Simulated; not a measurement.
## Changed inputs in constrained RPA: TaSe2 (1T sheet)

What does U in TaSe2 (1T sheet) depend on besides the window?

Main program and level: unnamed code; constrained RPA on PBE, plane waves, PAW.

### Step 1. The structure

The cell holds 3 atoms: 1 Ta and 2 Se. Cell: a = 3.530 Å, b = 3.530 Å, c = 29.947 Å, α = 90.0°, β = 90.0°, γ = 120.0°. Vacuum lies along c.

The structure was relaxed with PBE. The structure was generated from a model, not taken from a measurement. The runs that relaxed it are not among those shown. The program's search for lower electronic states was switched off, so nothing shows that the state found is the lowest. Spin-orbit coupling is left out unless a step names it. The default PAW set here is soft_2. Its files were made with PBE. The Coulomb interaction is cut off across the vacuum.

### Step 2. Base: Ta t2g, bands v1 to c2, 6×6×1 mesh, medium accuracy

Constrained RPA screens the interaction with every transition except those inside the target bands, which a later many-body model would treat itself.

File input.yaml:

```yaml
crystal:
  lattice:
    - [0.0, 2.49599539, 2.49599539]
    - [2.49599539, -2.49599539, 0.0]
    - [17.28985399, 17.28985399, -17.28985399]
  atoms:
    - { symbol: Ta, position: [0.0, 0.0, 0.3184544851] }
    - { symbol: Se, position: [0.3333333333, 0.6666666667, 0.3729019953] }
    - { symbol: Se, position: [0.6666666667, 0.3333333333, 0.2640069748] }
  periodic: [true, true, false]
kpoints:
  mp_grid: { grid: [12, 12, 1] }
hamiltonian:
  xc: pbe
scf:
  occupations: { method: gaussian, width: 0.08 }
  n_extra_bands: 19
  max_iter: 150
  lower_state_search: "off"
output:
  crpa:
    kmesh: [6, 6, 1]
    target_bands: [v1, c2]
    projections: [{ species: Ta, l: d, shell: 5, orbitals: [dxz, dyz, dxy] }]
  local_orbitals:
    kmesh: [12, 12, 1]
    orbitals: [{ species: Ta, l: d, shell: 5, orbitals: [dxz, dyz, dxy] }]
    window: { bands: [v1, c2] }
    seedname: lo
```

Command:

```bash
> dft run input.yaml --threads 4 --pin off --max-ram 14745MiB --backend cpu --events-out ev --progress --plain --runs-dir out
```

Numbers of over 12 decimals in the logs are rounded to 6 here.

The log of the run:

```text
scf.n_extra_bands = 19 over 23 filled bands (N_el = 45.0): the run solves 42 bands
Engine: dft, aarch64-unknown-linux-gnu
Pseudopotentials: kind: paw
Pseudopotential: Ta, paw, valence charge 13, recommended cutoff 420 eV (normal), Ta.paw
Pseudopotential: Se, paw, valence charge 16, recommended cutoff 420 eV (normal), Se.paw
Functional definition: PBE
  parameter kappa = 0.804
  parameter beta = 0.066725
  exchange = pbe_x(kappa = kappa, mu = beta*pi^2/3)
  correlation = pbe_c(beta = beta)
Crystal: 3 atoms, lattice volume = 323.147 Å³
Basis set: ecut = 420 eV, 6299 PW (Γ)
Bands: 42, of which v1, the nominal top of the filled ones, is band 23 counted from 1 (22 counted from 0)
Symmetry: 12 space group operations
Space group: P-3m1 (ITA 164), of the structure as read, at distance tolerance 6.9e-5 Å
k-points: 19 of 144
Non-local potential: Ta, projectors of the file, l = 0: 3, l = 1: 2, l = 2: 2, l = 3: 1
Non-local potential: Se, projectors of the file, l = 0: 2, l = 1: 2, l = 2: 3, l = 3: 1
PAW form: soft (Blöchl's): semilocal exchange-correlation on the pseudo side does not see the compensation charge
PAW one-centre angular grid: Ta, 590 points (default); XC on 64 Gauss nodes
PAW one-centre angular grid: Se, 590 points (default); XC on 64 Gauss nodes
Initial density: superposition of atomic densities (neutral atoms: chi_scale 0, normalization atom), corrected by the library's trained network
Initial wavefunctions: pseudopotential atomic-orbital guess
Functional: x = pbe(κ = 0.804, μ = 0.219515), c = pbe(β = 0.066725)
SCF iter   1: F=—  HF=-20872.794254 eV  |F-HF|=—  |Δ(HF+E_count)|=         —  Δρ=9.31e-4  dr2=3.45e-3  ethr=1.77e-3  ⟨swp⟩=10.9  Hψ=5302  notcnv=0  defer=140
preconditioner: auto → LDOS  [insulator: Δε(μ)=0.105 eV  Ē_g=12.756 eV  σ=0.080 eV  W_gap=0.60  n_scr=18 (ndim 8)  ℏωp=8.5 eV  f_vac=0.768  D(μ)=1.48/eV (n_scr^D=8)  ε∞_Penn≈1.4  β→1.0]
SCF iter   2: F=—  HF=-20872.790917 eV  |F-HF|=—  |Δ(HF+E_count)|=   3.34e-3  Δρ=2.91e-4  dr2=2.67e-4  ethr=7.67e-6  ⟨swp⟩=4.0  Hψ=1711  notcnv=0  defer=265
SCF iter   3: F=—  HF=-20872.790969 eV  |F-HF|=—  |Δ(HF+E_count)|=   5.16e-5  Δρ=1.05e-4  dr2=1.20e-4  ethr=5.93e-7  ⟨swp⟩=3.4  Hψ=1158  notcnv=0  defer=265
SCF iter   4: F=—  HF=-20872.790951 eV  |F-HF|=—  |Δ(HF+E_count)|=   1.76e-5  Δρ=2.43e-5  dr2=2.01e-6  ethr=2.66e-7  ⟨swp⟩=3.3  Hψ=873  notcnv=0  defer=265
SCF iter   5: F=—  HF=-20872.790950 eV  |F-HF|=—  |Δ(HF+E_count)|=   5.83e-7  Δρ=7.12e-6  dr2=2.40e-7  ethr=4.47e-9  ⟨swp⟩=3.8  Hψ=1252  notcnv=0  defer=265
SCF iter   6: F=-20872.790951 eV  HF=-20872.790951 eV  |F-HF|=1.47e-9  |Δ(HF+E_count)|=   6.93e-8  Δρ=1.88e-6  dr2=2.07e-8  ethr=2.22e-10  ⟨swp⟩=20.2  Hψ=6265  notcnv=0
SCF 1 converged in 6 iterations: F = -20872.790951 eV  dr2 = 2.07e-8
[...]
NSCF: frozen V_eff on 22 k-points
NSCF: frozen V_eff on 7 k-points
[...]
cRPA screening: q 1/36
cRPA screening: q 2/36
cRPA screening: q 8/36 (q-point 3)
cRPA screening: q 14/36 (q-point 4)
cRPA screening: q 17/36 (q-point 8)
cRPA screening: q 23/36 (q-point 9)
cRPA screening: q 35/36 (q-point 15)
SCF converged after 6 iterations
Free energy (F): -20872.790951 eV
Harris-Foulkes:  -20872.790951 eV  (|F-HF|=1.47e-9)
Internal energy: -20872.786246 eV  (E = F + TS)
E sigma→0 (E₀):  -20872.788599 eV
Entropy (-TS):   -0.004704 eV (-1.568 meV/atom)
Fermi energy:    -4.645214 eV
--- Per-component energies (eV) ---
  E_band       = -1613.151096
  E_kinetic    = 601.769581
  E_local      = -104041.097791  (includes V_loc(G=0)·N_el)
  E_nonlocal   = -1177.526035
  E_hartree    = 51539.320305
  E_xc         = -426.781364
  E_vxc        = -400.230839  (∫ρ·V_xc dr)
  E_paw        = -12218.895123  (= ΣΔE_a)
  E_vpaw       = 325.283256  (= ΣTr[D̂ρ^β])
  E_aug_tail   = -0.001032  (compensation charges beyond the density's cutoff)
  E_ewald      = 44850.425213
  E_smearing   = -0.004704  (= −TS)
  E_closure    = -0.000000  (closes the sum)
  Σ components = -20872.790951   (vs F -20872.790951, Δ=0.00e0)
--- Band table (eV; the first three rows and the last of 19) ---
  k-point 0: bands = [... 19 lower, -7.0325, -4.9249, -4.9249, -4.5643, -4.5643, -4.4303, -0.9351, -0.7714, ... 15 higher]
  k-point 1: bands = [... 19 lower, -6.7538, -5.8668, -5.4336, -4.5646, -4.0534, -3.9861, -1.2609, -0.8244, ... 15 higher]
  k-point 2: bands = [... 19 lower, -7.2042, -6.4759, -5.9683, -4.7931, -3.5698, -3.5196, -1.7498, -0.8783, ... 15 higher]
  k-point 18: bands = [... 19 lower, -7.9904, -7.9904, -7.9484, -3.4994, -3.2108, -3.2108, -0.7900, -0.7900, ... 15 higher]
  the weakly bound empty levels are not read free of the cell's end (no_gap_told)
--- cRPA (band scheme, projected local orbitals): target bands 23..25 (1-based), 3 Wannier function(s), 6×6×1 mesh, 50 bands' worth read of 55 solved, ecut_chi 136.0 eV, v(q+G=0) probe_charge, pair densities all_electron ---
  bands read: the sum over 50 bands ends inside a degenerate multiplet in 2 slots, whose members it reads at an even weight; the widest, k=14: bands 50 to 51 (counted from 1) at 1/2 each
  χ-basis size per q: N_G = 1150..1178
  window electrons = 1.0000, filled by tetrahedron_uncorrected; constrained ε̄⁻¹(q = 0, 0) head = 0.297392; min gauge Gram eig = 0.5042
  Kanamori averages over each shell's own Wannier functions (sites counted from 0, functions from 1):
    Site 0, 5D, 3 of 5 d orbitals (Wannier functions 1, 2, 3; wannier90's mr 2, 3, 5):
      screened: U = 1.6004 eV, U' = 1.1462 eV, J = 0.2068 eV
      screened, to within: U = 2.0e-3 eV, U' = 2.0e-3 eV, J = 3.5e-4 eV
      bare: V = 8.7790 eV, V' = 8.0809 eV, J = 0.3003 eV
  Hermiticity witness max|P − P†| over intra, direct and exchange elements: 1.42e-14 eV (screened), 2.56e-17 eV (bare)
  Reality witness max|Im| over intra, direct and exchange elements: 7.01e-17 eV (screened), 6.36e-17 eV (bare)
```

Run time: 2.7 min. Hardware: 4 threads of Arm Neoverse V1, shared host; peak memory 1.9 GiB; 10 min of CPU time.

Numbers from this step:

```
U                                                 : 1.600 eV
U prime (inter-orbital)                           : 1.146 eV
J                                                 : 0.2068 eV
bare V                                            : 8.779 eV
bare J                                            : 0.3003 eV
stated bound on U                                 : 0.001907 eV
U over bare V                                     : 0.1823
electrons in the window                           : 1.0000
head of the constrained inverse dielectric matrix : 0.2974
least eigenvalue of the projection's overlap      : 0.5042
target functions                                  : 3
bands in the sums                                 : 50
r.m.s. miss of the model bands                    : 0.01750 eV
width of the target bands                         : 3.476 eV
weight of the projected orbitals in the window    : 0.7453
```

On the Ta t2g shell, screening brings the on-site interaction from 8.8 eV down to U = 1.60 eV.

### Step 3. Changed: 9×9×1 mesh

input.yaml: that of step 2 with these lines changed.

```diff
@@ -21,9 +21,4 @@
   crpa:
-    kmesh: [6, 6, 1]
+    kmesh: [9, 9, 1]
     target_bands: [v1, c2]
     projections: [{ species: Ta, l: d, shell: 5, orbitals: [dxz, dyz, dxy] }]
-  local_orbitals:
-    kmesh: [12, 12, 1]
-    orbitals: [{ species: Ta, l: d, shell: 5, orbitals: [dxz, dyz, dxy] }]
-    window: { bands: [v1, c2] }
-    seedname: lo
```

The log of the run:

```text
[...]
Crystal: 3 atoms, lattice volume = 323.147 Å³
Basis set: ecut = 420 eV, 6299 PW (Γ)
Bands: 42, of which v1, the nominal top of the filled ones, is band 23 counted from 1 (22 counted from 0)
[... 1 set-up line as in the run before ...]
[...]
k-points: 19 of 144
[...]
SCF iter   1: F=—  HF=-20872.794254 eV  |F-HF|=—  |Δ(HF+E_count)|=         —  Δρ=9.31e-4  dr2=3.45e-3  ethr=1.77e-3  ⟨swp⟩=10.9  Hψ=5302  notcnv=0  defer=140
[...]
SCF iter   6: F=-20872.790951 eV  HF=-20872.790951 eV  |F-HF|=1.47e-9  |Δ(HF+E_count)|=   6.93e-8  Δρ=1.88e-6  dr2=2.07e-8  ethr=2.22e-10  ⟨swp⟩=20.2  Hψ=6265  notcnv=0
SCF 1 converged in 6 iterations: F = -20872.790951 eV  dr2 = 2.07e-8
[...]
NSCF: frozen V_eff on 12 k-points
[...]
cRPA screening: q 1/81
cRPA screening: q 2/81
cRPA screening: q 8/81 (q-point 3)
cRPA screening: q 14/81 (q-point 4)
cRPA screening: q 20/81 (q-point 5)
[...]
Internal energy: -20872.786246 eV  (E = F + TS)
E sigma→0 (E₀):  -20872.788599 eV
Entropy (-TS):   -0.004704 eV (-1.568 meV/atom)
Fermi energy:    -4.645214 eV
[...]
--- Band table (eV; the first three rows and the last of 19) ---
  k-point 0: bands = [... 19 lower, -7.0325, -4.9249, -4.9249, -4.5643, -4.5643, -4.4303, -0.9351, -0.7714, ... 15 higher]
  k-point 1: bands = [... 19 lower, -6.7538, -5.8668, -5.4336, -4.5646, -4.0534, -3.9861, -1.2609, -0.8244, ... 15 higher]
  k-point 2: bands = [... 19 lower, -7.2042, -6.4759, -5.9683, -4.7931, -3.5698, -3.5196, -1.7498, -0.8783, ... 15 higher]
  k-point 18: bands = [... 19 lower, -7.9904, -7.9904, -7.9484, -3.4994, -3.2108, -3.2108, -0.7900, -0.7900, ... 15 higher]
  the weakly bound empty levels are not read free of the cell's end (no_gap_told)
[...]
χ-basis size per q: N_G = 1145..1199
[...]
Site 0, 5D, 3 of 5 d orbitals (Wannier functions 1, 2, 3; wannier90's mr 2, 3, 5):
      screened: U = 1.6536 eV, U' = 1.2052 eV, J = 0.2033 eV
      screened, to within: U = 1.9e-3 eV, U' = 1.9e-3 eV, J = 3.4e-4 eV
      bare: V = 8.6627 eV, V' = 7.9711 eV, J = 0.2960 eV
[...]
[key lines of the parts left out:]
SCF converged after 6 iterations
Free energy (F): -20872.790951 eV
```

Wall time 7.5 min (4 threads); peak memory 2.2 GiB; 29 min of CPU time.

This step gave:

| Quantity | Value |
| --- | --- |
| U | 1.654 eV |
| U prime (inter-orbital) | 1.205 eV |
| J | 0.2033 eV |
| bare V | 8.663 eV |
| bare J | 0.2960 eV |
| stated bound on U | 0.001848 eV |
| U over bare V | 0.1909 |
| electrons in the window | 1.0000 |
| head of the constrained inverse dielectric matrix | 0.2934 |
| least eigenvalue of the projection's overlap | 0.4996 |
| target functions | 3 |
| bands in the sums | 50 |
| width of the target bands | 3.476 eV |
| weight of the projected orbitals in the window | 0.7453 |

On the Ta t2g shell, screening brings the on-site interaction from 8.7 eV down to U = 1.65 eV.

### Step 4. Changed: accuracy low

input.yaml: that of step 3 with these lines changed.

```diff
@@ -21,4 +21,5 @@
   crpa:
-    kmesh: [9, 9, 1]
+    kmesh: [6, 6, 1]
     target_bands: [v1, c2]
     projections: [{ species: Ta, l: d, shell: 5, orbitals: [dxz, dyz, dxy] }]
+    accuracy: low
```

The log of the run:

```text
[...]
Crystal: 3 atoms, lattice volume = 323.147 Å³
Basis set: ecut = 420 eV, 6299 PW (Γ)
Bands: 42, of which v1, the nominal top of the filled ones, is band 23 counted from 1 (22 counted from 0)
[... 1 set-up line as in the run before ...]
[...]
k-points: 19 of 144
[...]
the weakly bound empty levels are not read free of the cell's end (no_gap_told)
[...]
χ-basis size per q: N_G = 1150..1178
[...]
Site 0, 5D, 3 of 5 d orbitals (Wannier functions 1, 2, 3; wannier90's mr 2, 3, 5):
      screened: U = 1.5842 eV, U' = 1.1350 eV, J = 0.2046 eV
      screened, to within: U = 4.6e-2 eV, U' = 4.6e-2 eV, J = 7.1e-3 eV
      bare: V = 8.7790 eV, V' = 8.0809 eV, J = 0.3003 eV
[...]
[key lines of the parts left out:]
SCF converged after 6 iterations
Free energy (F): -20872.790951 eV
Fermi energy:    -4.645214 eV
```

It took 99 s on 4 threads; peak memory 1.8 GiB.

Numbers from this step:

```yaml
u: 1.584 eV
u_prime_inter_orbital: 1.135 eV
j: 0.2046 eV
bare_v: 8.779 eV
bare_j: 0.3003 eV
stated_bound_on_u: 0.04588 eV
u_over_bare_v: 0.1805
electrons_in_the_window: 1.0000
head_of_the_constrained_inverse_dielectric_matrix: 0.2974
least_eigenvalue_of_the_projection_s_overlap: 0.5042
target_functions: 3
bands_in_the_sums: 50
width_of_the_target_bands: 3.476 eV
weight_of_the_projected_orbitals_in_the_window: 0.7453
```

On the Ta t2g shell, screening brings the on-site interaction from 8.8 eV down to U = 1.58 eV.

### Step 5. Changed: sums over states

input.yaml: that of step 4 with these lines changed.

```diff
@@ -24,2 +24,4 @@
     projections: [{ species: Ta, l: d, shell: 5, orbitals: [dxz, dyz, dxy] }]
-    accuracy: low
+    accuracy: sum_over_states
+    n_empty_bands: 46
+    ecut_chi: 136
```

The log of the run:

```text
[...]
Crystal: 3 atoms, lattice volume = 323.147 Å³
Basis set: ecut = 420 eV, 6299 PW (Γ)
Bands: 42, of which v1, the nominal top of the filled ones, is band 23 counted from 1 (22 counted from 0)
[... 1 set-up line as in the run before ...]
[...]
k-points: 19 of 144
[...]
χ-basis size per q: N_G = 1150..1178
[...]
U and J over all bands: no bound (output.crpa.accuracy: sum_over_states); those below are of the sums over the bands read on the sphere of ecut_chi, with what the atoms add
[...]
Site 0, 5D, 3 of 5 d orbitals (Wannier functions 1, 2, 3; wannier90's mr 2, 3, 5):
      screened: U = 1.6638 eV, U' = 1.1595 eV, J = 0.2286 eV
      bare: V = 8.7790 eV, V' = 8.0809 eV, J = 0.3003 eV
[...]
[key lines of the parts left out:]
SCF converged after 6 iterations
Free energy (F): -20872.790951 eV
Fermi energy:    -4.645214 eV
```

Wall time 23 s (4 threads); peak memory 0.89 GiB.

This variant gives U = 1.66 eV against 1.60 eV. It is a finite sum over empty states with no bound on its error and stays out of the table below.

### Step 6. Changed: a wide Fermi-Dirac smearing

input.yaml: that of step 5 with these lines changed.

```diff
@@ -15,3 +15,3 @@
 scf:
-  occupations: { method: gaussian, width: 0.08 }
+  occupations: { method: fermi_dirac, width: 1.0 }
   n_extra_bands: 19
@@ -24,4 +24 @@
     projections: [{ species: Ta, l: d, shell: 5, orbitals: [dxz, dyz, dxy] }]
-    accuracy: sum_over_states
-    n_empty_bands: 46
-    ecut_chi: 136
```

The log of the run:

```text
scf.n_extra_bands = 19 over 23 filled bands (N_el = 45.0): the run solves 42 bands
[... 9 set-up lines as in the run before ...]
Crystal: 3 atoms, lattice volume = 323.147 Å³
[...]
Error: refused after 7 iterations: slab_electrons_in_vacuum = 1.81e-4 (threshold 1.00e-6); electrons that its smearing lays highest leave the slab for the vacuum on both its sides, from a quarter of the vector that does not repeat out to the cut: the least energy of a wave there at their k-point stands 4.9 eV under their level, and 1.81e-4 e/Å² of theirs stand a quarter out or further, so that the energy and levels can hang on that vector's length. Under a cutoff below the recommended one the basis itself can leave a density there or draw electrons out: first raise basis.ecutwfc. Narrow scf.occupations.width, or fill by another scf.occupations.method. [rest of the remark cut]
```

It took 5.3 s on 4 threads; peak memory 0.74 GiB.

Residual by cycle:

cycle, log10 residual and a bar from the least value:
```
        1       -0.4 ##############################
        2       -1.7 #########################
        3       -2.7 #####################
        4       -3.9 ################
        5       -5.3 ###########
        6       -6.6 #####
        7       -8.0
```

The run ended with an error.

After 7 cycles the residual stands at 9.3e-9.

The program's message: “Error: refused after 7 iterations: slab_electrons_in_vacuum = 1.81e-4 (threshold 1.00e-6); electrons that its smearing lays highest leave the slab for the vacuum on both its sides, from a quarter of t …”

The fault put into this input: a wide Fermi-Dirac smearing.

### Step 7. Changed: PBEsol

This step: constrained RPA on PBEsol, plane waves, PAW.

input.yaml: that of step 6 with these lines changed.

```diff
@@ -13,5 +13,5 @@
 hamiltonian:
-  xc: pbe
+  xc: pbesol
 scf:
-  occupations: { method: fermi_dirac, width: 1.0 }
+  occupations: { method: gaussian, width: 0.08 }
   n_extra_bands: 19
```

The log of the run:

```text
[...]
Crystal: 3 atoms, lattice volume = 323.147 Å³
Basis set: ecut = 420 eV, 6299 PW (Γ)
Bands: 42, of which v1, the nominal top of the filled ones, is band 23 counted from 1 (22 counted from 0)
[... 1 set-up line as in the run before ...]
[...]
k-points: 19 of 144
[...]
the weakly bound empty levels are not read free of the cell's end (no_gap_told)
[...]
χ-basis size per q: N_G = 1150..1178
[...]
Site 0, 5D, 3 of 5 d orbitals (Wannier functions 1, 2, 3; wannier90's mr 2, 3, 5):
      screened: U = 1.5510 eV, U' = 1.1006 eV, J = 0.2051 eV
      screened, to within: U = 1.9e-3 eV, U' = 1.9e-3 eV, J = 3.5e-4 eV
      bare: V = 8.7399 eV, V' = 8.0450 eV, J = 0.2985 eV
[...]
[key lines of the parts left out:]
SCF converged after 6 iterations
Free energy (F): -20657.235704 eV
Fermi energy:    -4.716651 eV
```

Elapsed: 2.6 min, on 4 threads; peak memory 1.9 GiB.

This step gave:

| Quantity | Value |
| --- | --- |
| U | 1.551 eV |
| U prime (inter-orbital) | 1.101 eV |
| J | 0.2051 eV |
| bare V | 8.740 eV |
| bare J | 0.2985 eV |
| stated bound on U | 0.001835 eV |
| U over bare V | 0.1775 |
| electrons in the window | 1.0000 |
| head of the constrained inverse dielectric matrix | 0.2841 |
| least eigenvalue of the projection's overlap | 0.5001 |
| target functions | 3 |
| bands in the sums | 50 |
| width of the target bands | 3.474 eV |
| weight of the projected orbitals in the window | 0.7426 |

On the Ta t2g shell, screening brings the on-site interaction from 8.7 eV down to U = 1.55 eV.

### Step 8. Side by side

Times are wall times on 4 threads of Arm Neoverse V1, shared host, good to a factor of about two.

```csv
run,bare V (eV),U (eV),J (eV),bound on U (eV),width (eV),time
target window,8.78,1.600,0.207,0.0019,3.48,2.7 min
9×9×1 mesh,8.66,1.654,0.203,0.0018,3.48,7.5 min
accuracy low,8.78,1.584,0.205,0.0459,3.48,99 s
PBEsol,8.74,1.551,0.205,0.0018,3.47,2.6 min
```

### Step 9. Outcome

| Item | Value |
| --- | --- |
| target window | U 1.60 eV, J 0.21 eV |
| 9×9×1 mesh | U 1.65 eV, J 0.20 eV |
| accuracy low | U 1.58 eV, J 0.20 eV |
| PBEsol | U 1.55 eV, J 0.21 eV |

**Reading.** 9×9×1 mesh moves U by +0.05 eV at 2.8 times the time. Accuracy low moves U by −0.02 eV (within the solver's bounds, for the mean over orbitals). PBEsol moves U by −0.05 eV. The printed bound covers the solver alone, not the mesh. The parent state is non-magnetic and the interaction static (zero frequency); U depends on the window and the orbitals, so it belongs to this model alone. Spin-orbit coupling, which is strong for atoms this heavy, is left out.

[Paths, hosts, dates, memory and timing lines, banners, echoed tables and standing remarks are left out of the program output.]

[Logs are printed without paths, hosts, clocks, repeated set-up lines and the standing remarks that a program may print on its own settings, such as how far it seeks lower states.]

[Runs of the session that timed out or met a known fault of the program may be left out.]

[Hosts, paths, dates, database ids (printed as entryN), source tags and the programs' standing remarks are cut or masked in the printed files.]
